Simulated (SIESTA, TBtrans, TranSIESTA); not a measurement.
# 5 layers of Pt in Au(100), on the host's in-plane sites (relaxed at zero bias, lead layers held): electron transport, part 2 of 5

Which level of theory is enough for the transmission of 5 layers of Pt in Au(100), on the host's in-plane sites (relaxed at zero bias, lead layers held)? The current runs along the third cell vector; the first and last atoms are layers of the leads.

SIESTA 5.4.2, TranSIESTA 5.4.2 and TBtrans 5.4.2; PBE, numerical atomic orbitals (DZP), PseudoDojo norm-conserving files converted to PSML; other levels are named step by step (the session's first sound run).

So far. Step 2 (Relaxation with the leads held): The path lists 7 of the run's 8 geometries; the energy of the last one is missing from the table. From the first geometry to the last the energy changes by -0.0221 eV. Step 3 (Bulk run of the lead): SIESTA lists orbital radii in bohr. The longest on the lead's atoms, 6.13 bohr, is 3.24 Å, so two such orbitals overlap up to 6.49 Å; the nearest atoms of layers two apart are 10.63 Å apart.

**4. Self-consistent junction, 0 V, case PBE, DZP**

This step: PBE, numerical atomic orbitals (DZP), PseudoDojo norm-conserving files converted to PSML; open system by non-equilibrium Green functions (TranSIESTA 5.4.2).

System of this step: 5 layers of Pt in Au(100), on the host's in-plane sites as built, then relaxed. The cell holds 18 atoms: 13 Au and 5 Pt. Cell: a = 2.949 Å, b = 2.949 Å, c = 36.101 Å, α = 90.0°, β = 90.0°, γ = 90.0°. Regions: left electrode layer, 4 atoms (4 Au); scattering region, 10 atoms (5 Au and 5 Pt); right electrode layer, 4 atoms (4 Au). The structure's axis is c.

Now the junction itself. A periodic cycle gives a start, then the density is found from Green functions with open boundaries, summed on a complex contour that starts below the deepest valence shell.

File DEV.fdf:

```
SystemLabel DEV
NumberOfAtoms 18
NumberOfSpecies 2
%block ChemicalSpeciesLabel
  1 79 Au
  2 78 Pt
%endblock ChemicalSpeciesLabel
LatticeConstant 1.0 Ang
%block LatticeVectors
  2.948635 0.000000 0.000000
  0.000000 2.948635 0.000000
  0.000000 0.000000 36.100792
%endblock LatticeVectors
AtomicCoordinatesFormat Ang
%block AtomicCoordinatesAndAtomicSpecies
  0.000000 0.000000 1.042500 1
  1.474318 1.474318 3.127500 1
  0.000000 0.000000 5.212500 1
  1.474318 1.474318 7.297500 1
  0.000001 0.000001 9.352948 1
  1.474318 1.474318 11.400217 1
  0.000000 0.000000 13.364208 2
  1.474318 1.474318 15.198900 2
  0.000000 0.000000 17.006402 2
  1.474318 1.474318 18.814143 2
  0.000000 0.000000 20.650567 2
  1.474318 1.474318 22.613630 1
  0.000001 0.000001 24.666155 1
  1.474318 1.474318 26.732148 1
  0.000000 0.000000 28.803292 1
  1.474318 1.474318 30.888292 1
  0.000000 0.000000 32.973292 1
  1.474318 1.474318 35.058292 1
%endblock AtomicCoordinatesAndAtomicSpecies
XC.Functional GGA
XC.Authors PBE
PAO.BasisSize DZP
PAO.EnergyShift 0.01 Ry
PAO.SplitNorm 0.15
Mesh.Cutoff 300 Ry
ElectronicTemperature 300 K
Spin non-polarized
MaxSCFIterations 200
SCF.MustConverge true
SCF.DM.Tolerance 0.002
SCF.H.Tolerance 0.03 eV
TS.SCF.DM.Tolerance 0.0001
TS.SCF.H.Tolerance 2.205e-04 Ry
SCF.Mixer.Method Pulay
SCF.Mixer.Weight 0.05
SCF.Mixer.History 10
WriteMullikenPop 1
%block kgrid.MonkhorstPack
  10 0 0 0.0
  0 10 0 0.0
  0 0 2 0.0
%endblock kgrid.MonkhorstPack
%block TS.Elecs
  Left
  Right
%endblock TS.Elecs
%block TS.Elec.Left
  HS ELEC.TSHS
  DM-init bulk
  chemical-potential Left
  semi-inf-direction -A3
  electrode-position 1
  bulk true
  Eta 0.0001 eV
  Out-of-core true
  tbt.Out-of-core false
%endblock TS.Elec.Left
%block TS.Elec.Right
  HS ELEC.TSHS
  DM-init bulk
  chemical-potential Right
  semi-inf-direction +A3
  electrode-position end -1
  bulk true
  Eta 0.0001 eV
  Out-of-core true
  tbt.Out-of-core false
%endblock TS.Elec.Right
%block TS.ChemPots
  Left
  Right
%endblock TS.ChemPots
%block TS.ChemPot.Left
  mu V/2
  contour.eq
    begin
      C-Left
      T-Left
    end
%endblock TS.ChemPot.Left
%block TS.Contour.C-Left
  part circle
  from -130.0 eV + V/2 to -10 kT + V/2
  points 40
  method g-legendre
%endblock TS.Contour.C-Left
%block TS.Contour.T-Left
  part tail
  from prev to inf
  points 10
  method g-fermi
%endblock TS.Contour.T-Left
%block TS.ChemPot.Right
  mu -V/2
  contour.eq
    begin
      C-Right
      T-Right
    end
%endblock TS.ChemPot.Right
%block TS.Contour.C-Right
  part circle
  from -130.0 eV - V/2 to -10 kT - V/2
  points 40
  method g-legendre
%endblock TS.Contour.C-Right
%block TS.Contour.T-Right
  part tail
  from prev to inf
  points 10
  method g-fermi
%endblock TS.Contour.T-Right
TS.Elecs.Neglect.Principal true
TS.Contours.Eq.Pole 2.5 eV
%block TS.Contours.nEq
  neq
%endblock TS.Contours.nEq
%block TS.Contour.nEq.neq
  part line
  from -|V|/2 - 5 kT to |V|/2 + 5 kT
  delta 0.02 eV
  method mid-rule
%endblock TS.Contour.nEq.neq
Diag.ParallelOverK true
SaveElectrostaticPotential true
DM.UseSaveDM true
SolutionMethod transiesta
TS.Voltage 0 eV
TS.SCF.dQ.Converge false
TS.Contours.nEq.Eta 0.005 eV
```

The run is started by

```
OMP_NUM_THREADS=1 mpirun -n 4 siesta DEV.fdf > dzp.scf0.out
```

What it wrote:

```text
[set-up: chosen lines alone; mixer, timer, moment and ruler lines and repeats of a warning are left out throughout]
                           *  WELCOME TO SIESTA  *
reinit: Reading from file DEV.fdf
reinit: System Label: DEV
Semicore shell(s) with  8 electrons included in the valence for Au
Semicore shell(s) with  8 electrons included in the valence for Pt
# WARNING: This information might be incomplete!
siesta: System type = bulk
initatomlists: Number of atoms, orbitals, and projectors:     18   342   485
redata: Spin configuration                          = none
redata: Mesh Cutoff                                 =   300.0000 Ry
redata: Max. number of SCF Iter                     =      200
Total number of electrons:   337.000000
siesta: k-grid: Number of k-points = 116
Electrode: Left has very few k-points in the semi-infinite direction, at least 20 is recommended.
ts: Voltage                                         =    0.0000 Volts
ts: Electronic temperature                          =  300.000000 K
ts: Solution method                                 =    BTD
ts:           >> Electrodes <<
ts: >> Left
ts:   Semi-infinite direction for electrode         = negative wrt. E3
ts:   Chemical shift                                =    0.000000 eV
ts:   Electronic temperature                        =  300.000000 K
ts:   Bulk H, S in electrode region                 =    T
ts: >> Right
ts:   Semi-infinite direction for electrode         = positive wrt. E3
ts:   Chemical shift                                =    0.000000 eV
ts:   Electronic temperature                        =  300.000000 K
ts:   Bulk H, S in electrode region                 =    T
ts:            >> Residual contour <<
ts:    Number of poles                              =   16
ts:          >> Equilibrium contour <<
 Left principal cell is perfect!
 Right principal cell is perfect!
Attempting to read DM, EDM from TSDE file... Failed...
Attempting to read DM from file... Failed...
transiesta: Initialization run using siesta
InitMesh: MESH = 32 x 32 x 384 = 393216
InitMesh: Mesh cutoff (required, used) =   300.000   312.702 Ry
[...]
iscf     Eharris(eV)        E_KS(eV)     FreeEng(eV)     dDmax    Ef(eV) dHmax(eV)
   scf:    1   -69902.747376   -70072.968357   -70072.985310  1.772575  0.467128103.355458
   scf:    2   -58571.444277   -66521.347995   -66521.369712  3.510341  3.609692**********
   scf:    3   -71048.085151   -70027.022694   -70027.048879  3.469526  0.589403184.484494
   scf:    4   -70102.609461   -70133.029995   -70133.055688  0.317656  0.032340 19.753957
   scf:    5   -70131.543294   -70137.279026   -70137.303096  0.192495 -0.525821 43.664663
   scf:    6   -70148.432735   -70145.849234   -70145.877228  0.123821 -0.873549 54.682132
   scf:    7   -70171.804415   -70167.649034   -70167.681283  0.245006 -1.489163 18.329910
   scf:    8   -70167.783732   -70169.646985   -70169.675891  0.125453 -1.952549 10.890612
   scf:    9   -70162.480164   -70167.588124   -70167.612282  0.074187 -2.199532 33.351842
   scf:   10   -70161.940085   -70169.903910   -70169.932929  0.060716 -2.169228 21.972604
   scf:   11   -70171.177575   -70171.461251   -70171.490177  0.028067 -2.229676  2.342324
   scf:   12   -70171.246727   -70171.379808   -70171.408381  0.007578 -2.231153  5.776674
   scf:   13   -70171.505241   -70171.485104   -70171.514079  0.006847 -2.216959  0.626220
   scf:   14   -70171.468076   -70171.482742   -70171.511747  0.004233 -2.217350  1.356761
   scf:   15   -70171.447930   -70171.481269   -70171.509862  0.005310 -2.229122  1.743785
   scf:   16   -70171.433332   -70171.479775   -70171.508604  0.004978 -2.225511  1.976311
   scf:   17   -70171.496447   -70171.491650   -70171.520319  0.001614 -2.230984  0.492552
   scf:   18   -70171.492871   -70171.492326   -70171.520927  0.001082 -2.235238  0.292515
   scf:   19   -70171.492767   -70171.492559   -70171.521116  0.000627 -2.238882  0.212849
   scf:   20   -70171.492839   -70171.492704   -70171.521231  0.000379 -2.241508  0.156958
   scf:   21   -70171.492900   -70171.492805   -70171.521313  0.000281 -2.243247  0.124707
   scf:   22   -70171.493194   -70171.493026   -70171.521463  0.001241 -2.250613  0.027618
SCF Convergence by DM+H criterion
max |DM_out - DM_in|         :     0.0012405817
max |H_out - H_in|      (eV) :     0.0276176926
SCF cycle converged after 22 iterations
[...]
*  WELCOME TO TRANSIESTA  *
[...]
transiesta: Initializing bulk DM in electrodes.
[...]
transiesta: Charge distribution, target =    337.00000
Total charge                  [Q]  :    337.00386
Device                        [D]  :    184.43102
Left                          [E1] :    75.42801
Left                 / device [C1] :     0.57363
Right                         [E2] :    75.42801
Right                / device [C2] :     0.57120
Other                         [O]  :      0.57199
Excess charge                [dQ]  :  3.85708E-03
ts-q:         D        E1        C1        E2        C2         dQ
ts-q:   184.688    75.428     0.680    75.428     0.646  0.442E+00
[...]
iscf     Eharris(eV)        E_KS(eV)     FreeEng(eV)     dDmax    Ef(eV) dHmax(eV)
[... further lines left out ...]
ts-q:   184.443    75.428     0.597    75.428     0.586  0.531E-01
ts-scf:    6   -79944.826607   -79945.174889   -79945.174889  0.007029 -2.250613  2.677963
ts-q:   184.421    75.428     0.590    75.428     0.585  0.242E-01
ts-scf:    7   -79944.904351   -79945.049872   -79945.049872  0.003561 -2.250613  0.756079
ts-q:   184.397    75.428     0.583    75.428     0.581 -0.109E-01
ts-scf:    8   -79944.594030   -79944.849765   -79944.849765  0.004326 -2.250613  1.455476
ts-q:   184.441    75.428     0.582    75.428     0.580  0.304E-01
ts-scf:    9   -79944.971048   -79944.924607   -79944.924607  0.003366 -2.250613  1.273872
ts-q:   184.408    75.428     0.580    75.428     0.579 -0.523E-02
ts-scf:   10   -79944.700436   -79944.837036   -79944.837036  0.002618 -2.250613  1.004868
ts-q:   184.425    75.428     0.581    75.428     0.579  0.132E-01
ts-scf:   11   -79944.970424   -79944.902250   -79944.902250  0.001417 -2.250613  0.162909
ts-q:   184.424    75.428     0.581    75.428     0.579  0.117E-01
ts-scf:   12   -79944.897839   -79944.900365   -79944.900365  0.000266 -2.250613  0.110223
ts-q:   184.420    75.428     0.581    75.428     0.579  0.760E-02
ts-scf:   13   -79944.894471   -79944.898677   -79944.898677  0.000360 -2.250613  0.169298
ts-q:   184.422    75.428     0.581    75.428     0.579  0.995E-02
ts-scf:   14   -79944.994718   -79944.946170   -79944.946170  0.000800 -2.250613  0.022779
ts-q:   184.422    75.428     0.581    75.428     0.579  0.106E-01
ts-scf:   15   -79944.967317   -79944.956595   -79944.956595  0.000142 -2.250613  0.013697
ts-q:   184.422    75.428     0.581    75.428     0.579  0.104E-01
ts-scf:   16   -79944.965901   -79944.961298   -79944.961298  0.000113 -2.250613  0.005719
ts-q:   184.422    75.428     0.581    75.428     0.579  0.104E-01
ts-scf:   17   -79944.959315   -79944.960306   -79944.960306  0.000069 -2.250613  0.001833
SCF Convergence by DM+H criterion
max |DM_out - DM_in|         :     0.0000688626
max |H_out - H_in|      (eV) :     0.0018330747
     Q(TS) - Q(dev)          :     0.0103851657
SCF cycle converged after 17 iterations
[...]
siesta: E_KS(eV) =           -70171.5272
[...]
Max    0.779951    constrained
[...]
Max    0.779951    constrained
[...]
transiesta: Charge distribution, target =    337.00000
Total charge                  [Q]  :    337.01039
Device                        [D]  :    184.42189
Left                          [E1] :    75.42801
Left                 / device [C1] :     0.58128
Right                         [E2] :    75.42801
Right                / device [C2] :     0.57921
Other                         [O]  :      0.57199
Excess charge                [dQ]  :  1.03852E-02
[...]
siesta: Final energy (eV):
siesta:  Band Struct. =  -11213.140205
siesta:       Kinetic =   20080.196806
siesta:       Hartree =   12935.889983
siesta:         Edftu =       0.000000
siesta:       Eso     =       0.000000
siesta:    Ext. field =       0.000000
siesta:         Exch. =  -11706.312325
siesta:         Corr. =    -732.343689
siesta:     Bulk bias =       0.000000
siesta:   Exch.-corr. =  -12438.656015
siesta:  Ion-electron =  -48242.341710
siesta:       Ion-ion =  -42506.616271
siesta:       Ekinion =       0.000000
siesta: D3 dispersion =       0.000000
siesta:         Total =  -70171.527206
ts:         E-dN  =       0.000000
ts:     Band Stru =   -6108.113927
ts:       Kinetic =   10846.240555
ts:      Ion-elec =  -48781.818559
ts:         Total =  -79944.960306
siesta:         Fermi =      -2.250613
siesta: Atomic forces (eV/Ang):
siesta:      1    0.000002    0.000002   -0.000336
siesta:      2   -0.000224   -0.000224    0.008632
siesta:      3    0.000002    0.000002   -0.020199
siesta:      4   -0.000005   -0.000005    0.691655
siesta:      5    0.000005    0.000005   -0.779951
siesta:      6   -0.000000   -0.000000   -0.006457
siesta:      7    0.000003    0.000003    0.002730
siesta:      8   -0.000004   -0.000004    0.025608
siesta:      9    0.000005    0.000005   -0.007062
siesta:     10   -0.000005   -0.000005   -0.012703
siesta:     11    0.000003    0.000003   -0.021012
siesta:     12   -0.000000   -0.000000    0.030193
siesta:     13   -0.000000   -0.000000    0.034566
siesta:     14    0.000001    0.000001    0.420132
siesta:     15    0.000001    0.000001   -0.351715
siesta:     16   -0.000001   -0.000001    0.001693
siesta:     17    0.000002    0.000002   -0.008772
siesta:     18   -0.000000   -0.000000    0.000480
siesta: ----------------------------------------
siesta:    Tot   -0.000218   -0.000218    0.007483
[...]
WARNING: BASIS_ENTHALPY and BASIS_HARRIS_ENTHALPY files are deprecated. They will be removed in future releases.
[...]
Mulliken Atomic Populations:
Atom #   charge [q] valence [e]  Species
     1    -0.000000   19.000000  Au
     2     0.000000   19.000000  Au
     3     0.000338   18.999662  Au
     4    -0.004984   19.004984  Au
     5     0.008952   18.991048  Au
     6     0.049545   18.950455  Au
     7    -0.045103   18.045103  Pt
     8    -0.013714   18.013714  Pt
     9    -0.000735   18.000735  Pt
    10    -0.013364   18.013364  Pt
    11    -0.045539   18.045539  Pt
    12     0.050005   18.949995  Au
    13     0.004868   18.995132  Au
    14     0.002955   18.997045  Au
    15    -0.003825   19.003825  Au
    16     0.000216   18.999784  Au
    17    -0.000000   19.000000  Au
    18     0.000000   19.000000  Au
--------------------
 Total    -0.010385
[...]
Job completed
Job completed
```

Run time: 4.1 min. Hardware: 4 MPI ranks of Arm Neoverse V1, shared host; peak memory 0.92 GiB.

This step gave:

```
orbitals                         : 342
excess charge of the open region : 0.0104 e
```

The open region is not held to a fixed charge; it ends 0.010 electron over neutrality, which is small.

(Part 2 of 5 ends here.)

[Logs are printed without paths, hosts, clocks, repeated set-up lines and the standing remarks that a program may print on its own settings, such as how far it seeks lower states.]

[Hosts, paths, dates, database ids (printed as entryN), source tags and the programs' standing remarks are cut or masked in the printed files.]

[The hand estimate by Mott's formula is printed only where it lies within 25 % of the full integral.]
